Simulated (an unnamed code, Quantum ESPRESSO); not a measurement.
# GdAl (Pm-3m): phonons and their coupling to the electrons, part 2 of 4

Aim: phonons of metallic GdAl (Pm-3m) and how strongly they couple to the electrons.

Quantum ESPRESSO 7.5; DFT PBEsol, scalar-relativistic, plane waves, PseudoDojo norm-conserving, 4f in core pseudopotentials.

So far. Step 2 (A first look): No gap opens on this mesh, so smearing is kept; the start stands at -2.4 GPa. Step 4 (Ground state): The cell stands at -0.064 GPa, close enough for phonons. The relaxed cell has a = 3.583 Å (conventional setting).

## Step 7: Linear response on the mesh

Linear response treats each wavevector in the unit cell, with no supercell; the 2×2×2 mesh fixes the range of the force constants to be had. The change of the potential is kept for the electron-phonon matrix elements.

The input, ph.in:

```
phonons
&inputph
   prefix = 'x'
   outdir = './tmp'
   fildyn = 'x.dyn'
   tr2_ph = 1.0d-18
   alpha_mix(1) = 0.4
   nmix_ph = 8
   ldisp = .true.
   nq1 = 2
   nq2 = 2
   nq3 = 2
   electron_phonon = 'interpolated'
   fildvscf = 'dvscf'
   el_ph_sigma = 0.005
   el_ph_nsigma = 10
/
```

Started as:

```bash
$ OMP_NUM_THREADS=1 mpirun -n 4 ph.x -nk 4 -in ph.in > ph.out
```

What it wrote:

```text
[banners, grids, parts of the stress and lines that vanish by symmetry left out]
[banner, memory and clock lines left out]
Program PHONON v.7.5

     ./tmp/x.save/

     IMPORTANT: XC functional enforced from input :
     Exchange-correlation= PBESOL
                           (   1   4  10   8   0   0   0)
     Any further DFT definition will be discarded
     Please, verify this is what you really want

     G-vector sticks info

     Reading collected, re-writing distributed wavefunctions in ./tmp/

     Dynamical matrices for ( 2, 2, 2)  uniform grid of q-points
     (   4 q-points):
       N         xq(1)         xq(2)         xq(3)
       1   0.000000000   0.000000000   0.000000000
       2   0.000000000   0.000000000  -0.500000000
       3   0.000000000  -0.500000000  -0.500000000
       4  -0.500000000  -0.500000000  -0.500000000

     Number and degeneracy of irreps per q-point
       N         xq(1)         xq(2)         xq(3)   N irreps
       1   0.000000000   0.000000000   0.000000000       2
        3   3
       2   0.000000000   0.000000000  -0.500000000       4
[...]
3   0.000000000  -0.500000000  -0.500000000       4
[...]
4  -0.500000000  -0.500000000  -0.500000000       2
        3   3

     Saving dvscf to file. Distribute only q points, not irreducible representations.

     Calculation of q =    0.0000000   0.0000000   0.0000000

     phonons

     bravais-lattice index     =            1
     lattice parameter (alat)  =       6.7716  a.u.
     unit-cell volume          =     310.5134 (a.u.)^3
     number of atoms/cell      =            2
     number of atomic types    =            2
     kinetic-energy cut-off    =      44.0000  Ry
     charge density cut-off    =     176.0000  Ry
     convergence threshold     =      1.0E-18
     beta                      =       0.4000
     number of iterations used =            8
     Exchange-correlation= PBESOL
                           (   1   4  10   8   0   0   0)

     celldm(1)=    6.77163  celldm(2)=    0.00000  celldm(3)=    0.00000
     celldm(4)=    0.00000  celldm(5)=    0.00000  celldm(6)=    0.00000

     crystal axes: (cart. coord. in units of alat)
               a(1) = (  1.0000  0.0000  0.0000 )
               a(2) = (  0.0000  1.0000  0.0000 )
               a(3) = (  0.0000  0.0000  1.0000 )

     reciprocal axes: (cart. coord. in units 2 pi/alat)
               b(1) = (  1.0000  0.0000  0.0000 )
               b(2) = (  0.0000  1.0000  0.0000 )
               b(3) = (  0.0000  0.0000  1.0000 )

     Atoms inside the unit cell:

     Cartesian axes

     site n.  atom      mass           positions (alat units)
        1  Gd    157.2500   tau(    1) = (    0.00000    0.00000    0.00000  )
        2  Al     26.9815   tau(    2) = (    0.50000    0.50000    0.50000  )

     Computing dynamical matrix for
                    q = (   0.0000000   0.0000000   0.0000000 )

     49 Sym.Ops. (with q -> -q+G )

     G cutoff =  204.4277  (  12197 G-vectors)     FFT grid: ( 30, 30, 30)

     number of k points=    35  Gaussian smearing, width (Ry)=  0.0200

     PseudoPot. # 1 for Gd read from file:
     ./pseudo/Gd.upf
     Pseudo is Norm-conserving + core correction, Zval = 11.0

     PseudoPot. # 2 for Al read from file:
     ./pseudo/Al.upf
     Pseudo is Norm-conserving + core correction, Zval =  3.0

     Mode symmetry, O_h (m-3m)  point group:

     Atomic displacements:
     There are    2 irreducible representations

     Representation     1      3 modes -  To be done

     Representation     2      3 modes -  To be done

     Alpha used in Ewald sum =   1.8000

     Representation #   1 modes #   1   2   3

     Self-consistent Calculation
      thresh= 1.000E-02 alpha_mix =  0.400 |ddv_scf|^2 =  2.643E-08
      thresh= 1.626E-05 alpha_mix =  0.400 |ddv_scf|^2 =  1.570E-09
      thresh= 3.962E-06 alpha_mix =  0.400 |ddv_scf|^2 =  1.890E-10
      thresh= 1.375E-06 alpha_mix =  0.400 |ddv_scf|^2 =  1.195E-12
[...]
End of self-consistent calculation

     Convergence has been achieved

     Representation #   2 modes #   4   5   6

     Self-consistent Calculation
[...]
End of self-consistent calculation

     Convergence has been achieved

     Number of q in the star =    1
     List of q in the star:
[...]
Diagonalizing the dynamical matrix

     q = (    0.000000000   0.000000000   0.000000000 )

 **************************************************************************
     freq (    1) =      -0.130365 [THz] =      -4.348512 [cm-1]
     freq (    2) =      -0.130365 [THz] =      -4.348512 [cm-1]
     freq (    3) =      -0.130365 [THz] =      -4.348512 [cm-1]
     freq (    4) =       6.662894 [THz] =     222.250212 [cm-1]
     freq (    5) =       6.662894 [THz] =     222.250212 [cm-1]
     freq (    6) =       6.662894 [THz] =     222.250212 [cm-1]
 **************************************************************************

     Mode symmetry, O_h (m-3m)  point group:

     freq (   1-   3) =         -4.3  [cm-1]   --> T_1u G_15  G_4- I
     freq (   4-   6) =        222.3  [cm-1]   --> T_1u G_15  G_4- I
     Electron-phonon interaction  ...

     [... narrower broadenings left out ...]
     Gaussian Broadening:   0.020 Ry, ngauss=   0
     DOS =  4.633611 states/spin/Ry/Unit Cell at Ef= 10.137853 eV
     lambda(    1)=  0.0000   gamma=    0.01 GHz
     lambda(    2)=  0.0000   gamma=    0.01 GHz
     lambda(    3)=  0.0000   gamma=    0.01 GHz
     lambda(    4)=  0.0029   gamma=    0.57 GHz
     lambda(    5)=  0.0029   gamma=    0.57 GHz
     lambda(    6)=  0.0029   gamma=    0.57 GHz
     [... wider broadenings left out ...]

     Number of q in the star =    1
     List of q in the star:
[...]
Calculation of q =    0.0000000   0.0000000  -0.5000000
     [... set-up and bands at k+q left out ...]

     Mode symmetry, D_4h(4/mmm) point group:

     Atomic displacements:
     There are    4 irreducible representations

     Representation     1      1 modes -  To be done

     Representation     2      2 modes -  To be done

[...]
Message from routine init_vloc:
     Interpolation table for Vloc re-allocated

     Alpha used in Ewald sum =   1.8000

     Representation #   1 mode #   1

     Self-consistent Calculation

[...]
[... iterations left out ...]
[...]
End of self-consistent calculation

     Convergence has been achieved

     Representation #   2 modes #   2   3

     Self-consistent Calculation

[...]
[... iterations left out ...]
[...]
End of self-consistent calculation

     Convergence has been achieved

     Representation #   3 mode #   4

[...]
[... iterations left out ...]
[...]
Convergence has been achieved

     Representation #   4 modes #   5   6

[...]
[... iterations left out ...]
[...]
Convergence has been achieved

     Number of q in the star =    3
     List of q in the star:
[...]
Diagonalizing the dynamical matrix

     q = (    0.000000000   0.000000000  -0.500000000 )

 **************************************************************************
     freq (    1) =       2.568276 [THz] =      85.668467 [cm-1]
     freq (    2) =       2.568276 [THz] =      85.668467 [cm-1]
     freq (    3) =       3.849364 [THz] =     128.400967 [cm-1]
     freq (    4) =       6.596014 [THz] =     220.019340 [cm-1]
     freq (    5) =       6.596014 [THz] =     220.019340 [cm-1]
     freq (    6) =       6.674489 [THz] =     222.636994 [cm-1]
 **************************************************************************

     Mode symmetry, D_4h(4/mmm) point group:

     freq (   1-   2) =         85.7  [cm-1]   --> E_u  X_5' M_5'
     freq (   3-   3) =        128.4  [cm-1]   --> A_2u X_4' M_4'
     freq (   4-   5) =        220.0  [cm-1]   --> E_g  X_5  M_5
     freq (   6-   6) =        222.6  [cm-1]   --> A_1g X_1  M_1
     Electron-phonon interaction  ...

     [... narrower broadenings left out ...]
     Gaussian Broadening:   0.020 Ry, ngauss=   0
     DOS =  4.633611 states/spin/Ry/Unit Cell at Ef= 10.137853 eV
     lambda(    1)=  0.1239   gamma=    3.62 GHz
     lambda(    2)=  0.1239   gamma=    3.62 GHz
     lambda(    3)=  0.0626   gamma=    4.11 GHz
     lambda(    4)=  0.0279   gamma=    5.38 GHz
     lambda(    5)=  0.0279   gamma=    5.38 GHz
     lambda(    6)=  0.0257   gamma=    5.08 GHz
     [... wider broadenings left out ...]

     Number of q in the star =    3
     List of q in the star:
[...]
Calculation of q =    0.0000000  -0.5000000  -0.5000000
     [... set-up and bands at k+q left out ...]

     Mode symmetry, D_4h(4/mmm) point group:

     Atomic displacements:
     There are    4 irreducible representations

[...]
Alpha used in Ewald sum =   1.8000

     Representation #   1 mode #   1

[...]
Convergence has been achieved

     Representation #   2 mode #   2

[...]
Convergence has been achieved

     Representation #   3 modes #   3   4

[...]
Convergence has been achieved

     Representation #   4 modes #   5   6

[...]
Convergence has been achieved

     Number of q in the star =    3
     List of q in the star:
[...]
Diagonalizing the dynamical matrix

     q = (    0.000000000  -0.500000000  -0.500000000 )

 **************************************************************************
     freq (    1) =       0.855904 [THz] =      28.549894 [cm-1]
     freq (    2) =       0.855904 [THz] =      28.549894 [cm-1]
     freq (    3) =       2.079667 [THz] =      69.370215 [cm-1]
     freq (    4) =       7.112198 [THz] =     237.237373 [cm-1]
     freq (    5) =       7.718418 [THz] =     257.458709 [cm-1]
     freq (    6) =       7.718418 [THz] =     257.458709 [cm-1]
 **************************************************************************

     Mode symmetry, D_4h(4/mmm) point group:

     freq (   1-   2) =         28.5  [cm-1]   --> E_u  X_5' M_5'
     freq (   3-   3) =         69.4  [cm-1]   --> A_2u X_4' M_4'
     freq (   4-   4) =        237.2  [cm-1]   --> B_1u X_2' M_2'
     freq (   5-   6) =        257.5  [cm-1]   --> E_u  X_5' M_5'
     Electron-phonon interaction  ...

     [... narrower broadenings left out ...]
     Gaussian Broadening:   0.020 Ry, ngauss=   0
     DOS =  4.633611 states/spin/Ry/Unit Cell at Ef= 10.137853 eV
     lambda(    1)=  1.6595   gamma=    5.38 GHz
     lambda(    2)=  1.6595   gamma=    5.38 GHz
     lambda(    3)=  0.0143   gamma=    0.27 GHz
     lambda(    4)=  0.0014   gamma=    0.31 GHz
     lambda(    5)=  0.0254   gamma=    6.69 GHz
     lambda(    6)=  0.0254   gamma=    6.69 GHz
     [... wider broadenings left out ...]

     Number of q in the star =    3
     List of q in the star:
[...]
Calculation of q =   -0.5000000  -0.5000000  -0.5000000
     [... set-up and bands at k+q left out ...]

     Mode symmetry, O_h (m-3m)  point group:

     Atomic displacements:
     There are    2 irreducible representations

     Representation     1      3 modes -  To be done

     Representation     2      3 modes -  To be done

     Alpha used in Ewald sum =   1.8000

     Representation #   1 modes #   1   2   3

     Self-consistent Calculation

[...]
[... iterations left out ...]
[...]
End of self-consistent calculation

     Convergence has been achieved

     Representation #   2 modes #   4   5   6

     Self-consistent Calculation

      thresh= 1.000E-02 alpha_mix =  0.400 |ddv_scf|^2 =  6.757E-06

      [... iterations left out ...]
      thresh= 1.846E-10 alpha_mix =  0.400 |ddv_scf|^2 =  4.982E-20

     End of self-consistent calculation

     Convergence has been achieved

     Number of q in the star =    1
     List of q in the star:
          1  -0.500000000  -0.500000000  -0.500000000

     Diagonalizing the dynamical matrix

     q = (   -0.500000000  -0.500000000  -0.500000000 )

 **************************************************************************
     freq (    1) =       3.770781 [THz] =     125.779725 [cm-1]
     freq (    2) =       3.770781 [THz] =     125.779725 [cm-1]
     freq (    3) =       3.770781 [THz] =     125.779725 [cm-1]
     freq (    4) =       7.604687 [THz] =     253.665043 [cm-1]
     freq (    5) =       7.604687 [THz] =     253.665043 [cm-1]
     freq (    6) =       7.604687 [THz] =     253.665043 [cm-1]
 **************************************************************************

     Mode symmetry, O_h (m-3m)  point group:

     freq (   1-   3) =        125.8  [cm-1]   --> T_1u G_15  G_4-
     freq (   4-   6) =        253.7  [cm-1]   --> T_2g G_25' G_5+
     Electron-phonon interaction  ...

     [... narrower broadenings left out ...]
     Gaussian Broadening:   0.020 Ry, ngauss=   0
     DOS =  4.633611 states/spin/Ry/Unit Cell at Ef= 10.137853 eV
     lambda(    1)=  0.0372   gamma=    2.34 GHz
     lambda(    2)=  0.0372   gamma=    2.34 GHz
     lambda(    3)=  0.0372   gamma=    2.34 GHz
     lambda(    4)=  0.0645   gamma=   16.51 GHz
     lambda(    5)=  0.0645   gamma=   16.51 GHz
     lambda(    6)=  0.0645   gamma=   16.51 GHz
     [... wider broadenings left out ...]

     Number of q in the star =    1
     List of q in the star:
          1  -0.500000000  -0.500000000  -0.500000000


[key lines of the parts left out:]
the Fermi energy is    10.1361 ev
```

Numbers from this step:

* largest acoustic frequency at the zone centre before the sum rule: -4.35 cm⁻¹
* highest optical zone-centre mode (no LO-TO term): 222.2 cm⁻¹
* lowest optical zone-centre mode: 222.2 cm⁻¹
* lowest mode on the q mesh (acoustic ones at the zone centre apart): 28.55 cm⁻¹

Frequencies (cm⁻¹) at each irreducible wavevector; negative means imaginary. Frequencies by wavevector:

```
 q (fractions)  star  mode 1  mode 2  mode 3  mode 4  mode 5  mode 6
         0 0 0     1   -4.35   -4.35   -4.35   222.2   222.2   222.2
      0 0 -0.5     3   85.67   85.67   128.4     220     220   222.6
   0 -0.5 -0.5     3   28.55   28.55   69.37   237.2   257.5   257.5
-0.5 -0.5 -0.5     1   125.8   125.8   125.8   253.7   253.7   253.7
```

Couplings of single modes at a Gaussian broadening of 0.02 Ry, as ph.x prints them; it sets λ to zero for modes under 20 cm⁻¹. Mode couplings:

```
 q (fractions)  mode  frequency (cm⁻¹)       λ  linewidth γ (GHz)
      0 0 -0.5     1             85.67  0.1239               3.62
      0 0 -0.5     2             85.67  0.1239               3.62
      0 0 -0.5     3             128.4  0.0626               4.11
      0 0 -0.5     4               220  0.0279               5.38
      0 0 -0.5     5               220  0.0279               5.38
      0 0 -0.5     6             222.6  0.0257               5.08
   0 -0.5 -0.5     1             28.55   1.659               5.38
   0 -0.5 -0.5     2             28.55   1.659               5.38
   0 -0.5 -0.5     3             69.37  0.0143               0.27
   0 -0.5 -0.5     4             237.2  0.0014               0.31
   0 -0.5 -0.5     5             257.5  0.0254               6.69
   0 -0.5 -0.5     6             257.5  0.0254               6.69
-0.5 -0.5 -0.5     1             125.8  0.0372               2.34
-0.5 -0.5 -0.5     2             125.8  0.0372               2.34
-0.5 -0.5 -0.5     3             125.8  0.0372               2.34
-0.5 -0.5 -0.5     4             253.7  0.0645              16.51
-0.5 -0.5 -0.5     5             253.7  0.0645              16.51
-0.5 -0.5 -0.5     6             253.7  0.0645              16.51
```

Optical modes; normalised displacements of the dynamical-matrix file. Modes at Γ, with each element's share of the kinetic energy:

```
mode  frequency (cm⁻¹)  symmetry  Gd %  Al %
   1             222.3       T1u    15    85
   2             222.3       T1u    15    85
   3             222.3       T1u    15    85
```

Displacements in mode 3 (222.3 cm⁻¹), the largest set to 1:
```
Gd1  0.00  0.00 -0.17
Al2  0.00  0.00  1.00
```

The acoustic modes at Γ come out as far as 4.3 cm⁻¹ from zero, where they should vanish, a small numerical error.

## Step 8: Fourier transform to real space

The dynamical matrices of the mesh are Fourier-transformed to force constants in real space.

The input, q2r.in:

```
&input
   fildyn = 'x.dyn'
   zasr = 'crystal'
   flfrc = 'x.fc'
   la2F = .true.
/
```

Started as:

```bash
$ q2r.x < q2r.in > q2r.out
```

What it wrote:

```text
[banners, grids, parts of the stress and lines that vanish by symmetry left out]
[banner, memory and clock lines left out]
Program Q2R v.7.5

  reading grid info from file x.dyn0

  reading force constants from file x.dyn1
  Dielectric Tensor not found
  nqs=            1
 q=   0.00000000  0.00000000  0.00000000
  reading force constants from file x.dyn2
  nqs=            3
 q=   0.00000000  0.00000000 -0.50000000
[...]
reading force constants from file x.dyn3
  nqs=            3
[...]
q=  -0.50000000  0.00000000 -0.50000000
  reading force constants from file x.dyn4
  nqs=            1
 q=  -0.50000000 -0.50000000 -0.50000000

      q-space grid ok, #points =    8

      fft-check success (sum of imaginary terms < 10^-12)

   Preparing gamma for a2F

 Broadening =      0.005
      q-space grid ok, #points =    8

      fft-check success (sum of imaginary terms < 10^-12)

 Broadening =      0.010
[...]
Broadening =      0.045
      q-space grid ok, #points =    8

      fft-check success (sum of imaginary terms < 10^-12)

 Broadening =      0.050
      q-space grid ok, #points =    8

      fft-check success (sum of imaginary terms < 10^-12)
```

[end of part 2 of 4]

[Host names and launcher messages were left out of these logs when they were recorded.]

[Logs are printed without paths, hosts, clocks, repeated set-up lines and the standing remarks that a program may print on its own settings, such as how far it seeks lower states.]

[Hosts, paths, dates, database ids (printed as entryN), source tags and the programs' standing remarks are cut or masked in the printed files.]
